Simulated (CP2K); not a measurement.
# NEXAFS of 2-cyanopyridine from linear-response TDDFT, part 2 of 2

Aim: the absorption lines of gas-phase 2-cyanopyridine (C K edge), atom by atom, and how they depend on functional, basis and the core-level correction.

CP2K 2026.2; core excitations of 2-cyanopyridine by linear-response TDDFT with core-valence separation.

So far. Step 2 (Geometry): The optimisation converged. Bond lengths (Å): N1–C2 1.166, C2–C3 1.443, C3–C4 1.405, C3–N8 1.352, C4–C5 1.394, C5–C6 1.395, C6–C7 1.400, C7–N8 1.340, C–H 1.089 to 1.093.

### 4. GW2X correction, C K edge

Level of this step: core excitations by linear-response TDDFT with core-valence separation, all-electron GAPW, PBEh(45%), GW2X correction of the core level (CP2K).

Changed: GW2X switched on. The orbitals of the earlier run with this functional and basis are copied in, so most of the SCF is skipped.

Input file run.inp:

```
&GLOBAL
  PROJECT mol
  RUN_TYPE ENERGY
  PRINT_LEVEL LOW
  PREFERRED_DIAG_LIBRARY SCALAPACK
&END GLOBAL
&FORCE_EVAL
  &DFT
    BASIS_SET_FILE_NAME EMSL_BASIS_SETS
    POTENTIAL_FILE_NAME POTENTIAL
    AUTO_BASIS RI_XAS MEDIUM
    CHARGE 0
    &MGRID
      CUTOFF 300
      REL_CUTOFF 50
      NGRIDS 5
    &END MGRID
    &QS
      METHOD GAPW
    &END QS
    &POISSON
      PERIODIC NONE
      PSOLVER WAVELET
    &END POISSON
    &SCF
      SCF_GUESS RESTART
      EPS_SCF 1.0E-07
      MAX_SCF 60
    &END SCF
    &XC
      &XC_FUNCTIONAL
        &HYB_GGA_XC_PBEH
          _BETA 0.45
        &END HYB_GGA_XC_PBEH
      &END XC_FUNCTIONAL
      &HF
        FRACTION 0.45
        &MEMORY
          MAX_MEMORY 4800
        &END MEMORY
      &END HF
    &END XC
    &XAS_TDP
      &DONOR_STATES
        DEFINE_EXCITED BY_INDEX
        ATOM_LIST 2 3 4 5 6 7
        STATE_TYPES 1s 1s 1s 1s 1s 1s
        N_SEARCH 8
        LOCALIZE
      &END DONOR_STATES
      TAMM_DANCOFF T
      N_EXCITED 30
      GRID C 150 200
      &KERNEL
        RI_REGION 3
        &XC_FUNCTIONAL
          &HYB_GGA_XC_PBEH
            _BETA 0.45
          &END HYB_GGA_XC_PBEH
        &END XC_FUNCTIONAL
        &EXACT_EXCHANGE
          FRACTION 0.45
        &END EXACT_EXCHANGE
      &END KERNEL
      &GW2X
      &END GW2X
    &END XAS_TDP
    &LOCALIZE
    &END LOCALIZE
  &END DFT
  &SUBSYS
    &CELL
      ABC 15 15 15
      PERIODIC NONE
    &END CELL
    &TOPOLOGY
      &CENTER_COORDINATES
      &END CENTER_COORDINATES
    &END TOPOLOGY
    &COORD
      N     3.697064   -0.079809   -0.095811
      C     2.534612    0.011070   -0.066314
      C     1.093995    0.092114   -0.033547
      C     0.333042   -1.074892    0.148176
      C    -1.056424   -0.957174    0.160190
      C    -1.627169    0.304885   -0.006677
      C    -0.778143    1.405695   -0.174555
      N     0.559283    1.323411   -0.191012
      H     0.824555   -2.038559    0.273345
      H    -1.683218   -1.837948    0.296566
      H    -2.707962    0.441567   -0.007944
      H    -1.189635    2.409640   -0.302418
    &END COORD
    &KIND N
      BASIS_SET aug-cc-pVDZ
      POTENTIAL ALL
    &END KIND
    &KIND C
      BASIS_SET aug-cc-pVDZ
      POTENTIAL ALL
    &END KIND
    &KIND H
      BASIS_SET aug-cc-pVDZ
      POTENTIAL ALL
    &END KIND
  &END SUBSYS
&END FORCE_EVAL
```

Command:

```
OMP_NUM_THREADS=2 cp2k.psmp -i run.inp -o run.out
```

Numbers of over 12 decimals in the logs are rounded to 6 here.

The log of the run:

```text
 [... SCF ...]
 Total energy:                                              -340.181472
 [...]
  # Start of calculations for donor state of type 1s for atom   5 of kind C
    The following localized MO(s) have been associated with the donor state(s)
    based on the overlap with the components of a minimal STO basis:
                                             Spin   MO index     overlap(sum)
                                                1          5          0.97849
    The next best overlap for spin 1 is 0.00000 for MO with index    1
    Mulliken population analysis retricted to the associated MO(s) yields:
                                                  Spin  MO index     charge
                                                     1         5      0.977
    - GW2X correction for donor MO with spin  1 and MO index    5:
                             iteration                convergence (eV)
                                     1                       11.097976
                                     2                        2.118154
                                     3                        0.029703
                                     4                        0.000005
      Final GW2X shift for this donor MO (eV):   5.859992
    Calculations done:
    First singlet XAS excitation energy (eV):                287.025456
    Ionization potentials for XPS (GW2X):                    293.286181
  # Start of calculations for donor state of type 1s for atom   7 of kind C
    The following localized MO(s) have been associated with the donor state(s)
    based on the overlap with the components of a minimal STO basis:
                                             Spin   MO index     overlap(sum)
                                                1          4          0.98601
    The next best overlap for spin 1 is 0.00000 for MO with index    1
    Mulliken population analysis retricted to the associated MO(s) yields:
                                                  Spin  MO index     charge
                                                     1         4      0.985
    - GW2X correction for donor MO with spin  1 and MO index    4:
                             iteration                convergence (eV)
[...]
Final GW2X shift for this donor MO (eV):   5.772098
    Calculations done:
    First singlet XAS excitation energy (eV):                287.474928
    Ionization potentials for XPS (GW2X):                    293.577613
  # Computing the RI 3-center Exchange integrals for batch    2(/   3) of 2 atoms of kind: C
  # Start of calculations for donor state of type 1s for atom   4 of kind C
    The following localized MO(s) have been associated with the donor state(s)
    based on the overlap with the components of a minimal STO basis:
                                             Spin   MO index     overlap(sum)
[...]
The following localized MO(s) have been associated with the donor state(s)
    based on the overlap with the components of a minimal STO basis:
                                             Spin   MO index     overlap(sum)
[...]
The next best overlap for spin 1 is 0.00000 for MO with index    1
    Mulliken population analysis retricted to the associated MO(s) yields:
                                                  Spin  MO index     charge
[...]
- GW2X correction for donor MO with spin  1 and MO index    8:
                             iteration                convergence (eV)
[...]
Final GW2X shift for this donor MO (eV):   5.736524
    Calculations done:
    First singlet XAS excitation energy (eV):                286.847467
    Ionization potentials for XPS (GW2X):                    292.906132
  # Computing the RI 3-center Exchange integrals for batch    3(/   3) of 2 atoms of kind: C
  # Start of calculations for donor state of type 1s for atom   2 of kind C
    The following localized MO(s) have been associated with the donor state(s)
    based on the overlap with the components of a minimal STO basis:
                                             Spin   MO index     overlap(sum)
[...]
The next best overlap for spin 1 is 0.00000 for MO with index    1
    Mulliken population analysis retricted to the associated MO(s) yields:
                                                  Spin  MO index     charge
[...]
- GW2X correction for donor MO with spin  1 and MO index    6:
                             iteration                convergence (eV)
[...]
Final GW2X shift for this donor MO (eV):   6.467039
    Calculations done:
    First singlet XAS excitation energy (eV):                288.269766
    Ionization potentials for XPS (GW2X):                    293.830566
  # Start of calculations for donor state of type 1s for atom   3 of kind C
    The following localized MO(s) have been associated with the donor state(s)
    based on the overlap with the components of a minimal STO basis:
                                             Spin   MO index     overlap(sum)
                                                1          3          0.98339
    The next best overlap for spin 1 is 0.00000 for MO with index    1
    Mulliken population analysis retricted to the associated MO(s) yields:
                                                  Spin  MO index     charge
                                                     1         3      0.982
    - GW2X correction for donor MO with spin  1 and MO index    3:
                             iteration                convergence (eV)
[...]
3                        0.031977
                                     4                        0.000006
      Final GW2X shift for this donor MO (eV):   5.459137
    Calculations done:
    First singlet XAS excitation energy (eV):                287.703751
    Ionization potentials for XPS (GW2X):                    294.067737
  !===========================================================================!
  !     End of TDDFPT driven X-rays absorption spectroscopy calculations      !
  !===========================================================================!
 ENERGY| Total FORCE_EVAL ( QS ) energy [hartree]           -338.443030
```

It took 65 s on 2 threads of Arm Neoverse V1, shared host; peak memory 3.2 GiB.

The closing ENERGY line (-338.443 Ha) differs from the SCF total energy (-340.181 Ha); it is printed after the GW2X step and isn't used here.

Against PBEh(45%) in aug-cc-pVDZ, the leading lines move by +6.47 eV (C2, to 288.27), +5.45 eV (C3, to 287.70), +5.71 eV (C4, to 286.98), +5.85 eV (C5, to 287.02), +5.74 eV (C6, to 286.85) and +5.78 eV (C7, to 287.48).

```tsv
atom	GW2X shift (eV)	core ionisation energy (eV)	leading line (eV)	term value (eV)
C2	6.47	293.83	288.27	5.56
C3	5.46	294.07	287.70	6.37
C4	5.71	293.03	286.98	6.05
C5	5.86	293.29	287.02	6.27
C6	5.74	292.91	286.85	6.06
C7	5.77	293.58	287.48	6.10
```

### 5. Another basis, C K edge

Changed: basis from aug-cc-pVDZ to pc-1.

Input file run.inp:

```
&GLOBAL
  PROJECT mol
  RUN_TYPE ENERGY
  PRINT_LEVEL LOW
  PREFERRED_DIAG_LIBRARY SCALAPACK
&END GLOBAL
&FORCE_EVAL
  &DFT
    BASIS_SET_FILE_NAME EMSL_BASIS_SETS
    POTENTIAL_FILE_NAME POTENTIAL
    AUTO_BASIS RI_XAS MEDIUM
    CHARGE 0
    &MGRID
      CUTOFF 300
      REL_CUTOFF 50
      NGRIDS 5
    &END MGRID
    &QS
      METHOD GAPW
    &END QS
    &POISSON
      PERIODIC NONE
      PSOLVER WAVELET
    &END POISSON
    &SCF
      SCF_GUESS ATOMIC
      EPS_SCF 1.0E-07
      MAX_SCF 60
    &END SCF
    &XC
      &XC_FUNCTIONAL
        &HYB_GGA_XC_PBEH
          _BETA 0.45
        &END HYB_GGA_XC_PBEH
      &END XC_FUNCTIONAL
      &HF
        FRACTION 0.45
        &MEMORY
          MAX_MEMORY 4800
        &END MEMORY
      &END HF
    &END XC
    &XAS_TDP
      &DONOR_STATES
        DEFINE_EXCITED BY_INDEX
        ATOM_LIST 2 3 4 5 6 7
        STATE_TYPES 1s 1s 1s 1s 1s 1s
        N_SEARCH 8
        LOCALIZE
      &END DONOR_STATES
      TAMM_DANCOFF T
      N_EXCITED 30
      GRID C 150 200
      &KERNEL
        RI_REGION 3
        &XC_FUNCTIONAL
          &HYB_GGA_XC_PBEH
            _BETA 0.45
          &END HYB_GGA_XC_PBEH
        &END XC_FUNCTIONAL
        &EXACT_EXCHANGE
          FRACTION 0.45
        &END EXACT_EXCHANGE
      &END KERNEL
    &END XAS_TDP
    &LOCALIZE
    &END LOCALIZE
  &END DFT
  &SUBSYS
    &CELL
      ABC 15 15 15
      PERIODIC NONE
    &END CELL
    &TOPOLOGY
      &CENTER_COORDINATES
      &END CENTER_COORDINATES
    &END TOPOLOGY
    &COORD
      N     3.697064   -0.079809   -0.095811
      C     2.534612    0.011070   -0.066314
      C     1.093995    0.092114   -0.033547
      C     0.333042   -1.074892    0.148176
      C    -1.056424   -0.957174    0.160190
      C    -1.627169    0.304885   -0.006677
      C    -0.778143    1.405695   -0.174555
      N     0.559283    1.323411   -0.191012
      H     0.824555   -2.038559    0.273345
      H    -1.683218   -1.837948    0.296566
      H    -2.707962    0.441567   -0.007944
      H    -1.189635    2.409640   -0.302418
    &END COORD
    &KIND N
      BASIS_SET pc-1
      POTENTIAL ALL
    &END KIND
    &KIND C
      BASIS_SET pc-1
      POTENTIAL ALL
    &END KIND
    &KIND H
      BASIS_SET pc-1
      POTENTIAL ALL
    &END KIND
  &END SUBSYS
&END FORCE_EVAL
```

The log of the run:

```text
 [... SCF ...]
 Total energy:                                              -340.062562
 [...]
  # Start of calculations for donor state of type 1s for atom   5 of kind C
    The following localized MO(s) have been associated with the donor state(s)
    based on the overlap with the components of a minimal STO basis:
                                             Spin   MO index     overlap(sum)
                                                1          5          0.99724
[...]
Mulliken population analysis retricted to the associated MO(s) yields:
                                                  Spin  MO index     charge
                                                     1         3      0.998
    Calculations done:
    First singlet XAS excitation energy (eV):                281.895119
  !===========================================================================!
  !     End of TDDFPT driven X-rays absorption spectroscopy calculations      !
  !===========================================================================!
 ENERGY| Total FORCE_EVAL ( QS ) energy [hartree]           -340.062562
```

The job ended after 84 s (2 threads; peak memory 1.8 GiB).

Against PBEh(45%) in aug-cc-pVDZ, the leading lines move by -0.31 eV (C2, to 281.49), -0.36 eV (C3, to 281.89), -0.33 eV (C4, to 280.94), -0.34 eV (C5, to 280.83), -0.35 eV (C6, to 280.76) and -0.34 eV (C7, to 281.36); the strength of C2's goes from 0.0310 to 0.0328.

```tsv
atom	energy (eV)	states	strength, one atom
C2 (bonded to C and N)	281.49	1	0.0328
	282.09	1	0.0610
	285.01	1	0.0343
	286.32	1	0.0037
C3 (bonded to 2 C and N)	281.89	1	0.0506
	286.18	1	0.0039
	287.42	1	0.0189
	287.58	1	0.0127
C4 (bonded to 2 C and H)	280.94	1	0.0553
	285.23	1	0.0219
	286.01	1	0.0016
	287.05	1	0.0037
C5 (bonded to 2 C and H)	280.83	1	0.0574
	285.18	1	0.0198
	286.88	1	0.0039
	286.92	1	0.0083
C6 (bonded to 2 C and H)	280.76	1	0.0524
	285.00	1	0.0207
	286.42	1	0.0111
	286.75	1	0.0015
C7 (bonded to C, N and H)	281.36	1	0.0601
	285.99	1	0.0225
	287.05	1	0.0036
	287.26	1	0.0077
```

### 6. Full TDDFT, C K edge

Changed: the Tamm–Dancoff approximation dropped. The orbitals of the earlier run with this functional and basis are copied in, so most of the SCF is skipped.

Input file run.inp:

```
&GLOBAL
  PROJECT mol
  RUN_TYPE ENERGY
  PRINT_LEVEL LOW
  PREFERRED_DIAG_LIBRARY SCALAPACK
&END GLOBAL
&FORCE_EVAL
  &DFT
    BASIS_SET_FILE_NAME EMSL_BASIS_SETS
    POTENTIAL_FILE_NAME POTENTIAL
    AUTO_BASIS RI_XAS MEDIUM
    CHARGE 0
    &MGRID
      CUTOFF 300
      REL_CUTOFF 50
      NGRIDS 5
    &END MGRID
    &QS
      METHOD GAPW
    &END QS
    &POISSON
      PERIODIC NONE
      PSOLVER WAVELET
    &END POISSON
    &SCF
      SCF_GUESS RESTART
      EPS_SCF 1.0E-07
      MAX_SCF 60
    &END SCF
    &XC
      &XC_FUNCTIONAL
        &HYB_GGA_XC_PBEH
          _BETA 0.45
        &END HYB_GGA_XC_PBEH
      &END XC_FUNCTIONAL
      &HF
        FRACTION 0.45
        &MEMORY
          MAX_MEMORY 4800
        &END MEMORY
      &END HF
    &END XC
    &XAS_TDP
      &DONOR_STATES
        DEFINE_EXCITED BY_INDEX
        ATOM_LIST 2 3 4 5 6 7
        STATE_TYPES 1s 1s 1s 1s 1s 1s
        N_SEARCH 8
        LOCALIZE
      &END DONOR_STATES
      TAMM_DANCOFF F
      N_EXCITED 30
      GRID C 150 200
      &KERNEL
        RI_REGION 3
        &XC_FUNCTIONAL
          &HYB_GGA_XC_PBEH
            _BETA 0.45
          &END HYB_GGA_XC_PBEH
        &END XC_FUNCTIONAL
        &EXACT_EXCHANGE
          FRACTION 0.45
        &END EXACT_EXCHANGE
      &END KERNEL
    &END XAS_TDP
    &LOCALIZE
    &END LOCALIZE
  &END DFT
  &SUBSYS
    &CELL
      ABC 15 15 15
      PERIODIC NONE
    &END CELL
    &TOPOLOGY
      &CENTER_COORDINATES
      &END CENTER_COORDINATES
    &END TOPOLOGY
    &COORD
      N     3.697064   -0.079809   -0.095811
      C     2.534612    0.011070   -0.066314
      C     1.093995    0.092114   -0.033547
      C     0.333042   -1.074892    0.148176
      C    -1.056424   -0.957174    0.160190
      C    -1.627169    0.304885   -0.006677
      C    -0.778143    1.405695   -0.174555
      N     0.559283    1.323411   -0.191012
      H     0.824555   -2.038559    0.273345
      H    -1.683218   -1.837948    0.296566
      H    -2.707962    0.441567   -0.007944
      H    -1.189635    2.409640   -0.302418
    &END COORD
    &KIND N
      BASIS_SET aug-cc-pVDZ
      POTENTIAL ALL
    &END KIND
    &KIND C
      BASIS_SET aug-cc-pVDZ
      POTENTIAL ALL
    &END KIND
    &KIND H
      BASIS_SET aug-cc-pVDZ
      POTENTIAL ALL
    &END KIND
  &END SUBSYS
&END FORCE_EVAL
```

The log of the run:

```text
 [... SCF ...]
 Total energy:                                              -340.181472
 [...]
  # Start of calculations for donor state of type 1s for atom   5 of kind C
    The following localized MO(s) have been associated with the donor state(s)
    based on the overlap with the components of a minimal STO basis:
                                             Spin   MO index     overlap(sum)
                                                1          5          0.97849
[...]
Mulliken population analysis retricted to the associated MO(s) yields:
                                                  Spin  MO index     charge
                                                     1         3      0.982
    Calculations done:
    First singlet XAS excitation energy (eV):                282.243882
  !===========================================================================!
  !     End of TDDFPT driven X-rays absorption spectroscopy calculations      !
  !===========================================================================!
 ENERGY| Total FORCE_EVAL ( QS ) energy [hartree]           -340.181472
```

Run time: 60 s. Hardware: 2 threads; peak memory 2.9 GiB; 1.8 min of CPU time.

Against PBEh(45%) in aug-cc-pVDZ, the leading lines move by 0.00 eV (C2, to 281.80), -0.01 eV (C3, to 282.24), 0.00 eV (C4, to 281.27), 0.00 eV (C5, to 281.17), 0.00 eV (C6, to 281.11) and 0.00 eV (C7, to 281.70).

### 7. The C K edge level by level

```tsv
level	exact exchange (%)	C2 (eV)	C3 (eV)	C4 (eV)	C5 (eV)	C6 (eV)	C7 (eV)
PBEh(45%)	45	281.80	282.25	281.27	281.17	281.11	281.70
PBEh(45%) + GW2X	45	288.27	287.70	286.98	287.02	286.85	287.48
```

Leading lines.

### 8. What came out

- C 1s ionisation energy, PBEh(45%) + GW2X: C2 293.83, C3 294.07, C4 293.03, C5 293.29, C6 292.91 and C7 293.58 eV
- C K edge, leading lines, PBEh(45%) + GW2X: C2 288.27 eV, C3 287.70 eV, C4 286.98 eV, C5 287.02 eV, C6 286.85 eV and C7 287.48 eV

What this shows: At PBEh(45%) + GW2X the leading lines run from C6 (bonded to 2 C and H) to C2 (bonded to C and N) over 1.42 eV. Not shown: PBE at the C K edge, which gave a spurious low root or one that runs against the share of exact exchange. Lines are vertical, at one geometry, with no vibrational structure. GW2X ionisation energies and lines can be off by 1 to 2 eV either way, and a good line position may hide errors that cancel. These values hold no scalar relativity, about 0.1 eV for C 1s. Rydberg lines, and the discretised continuum above threshold, depend on the basis and the box.

[Banner, clock and machine lines of the logs are left out without a mark of their own.]

[Logs are printed without paths, hosts, clocks, repeated set-up lines and the standing remarks that a program may print on its own settings, such as how far it seeks lower states.]

[Hosts, paths, dates, database ids (printed as entryN), source tags and the programs' standing remarks are cut or masked in the printed files.]
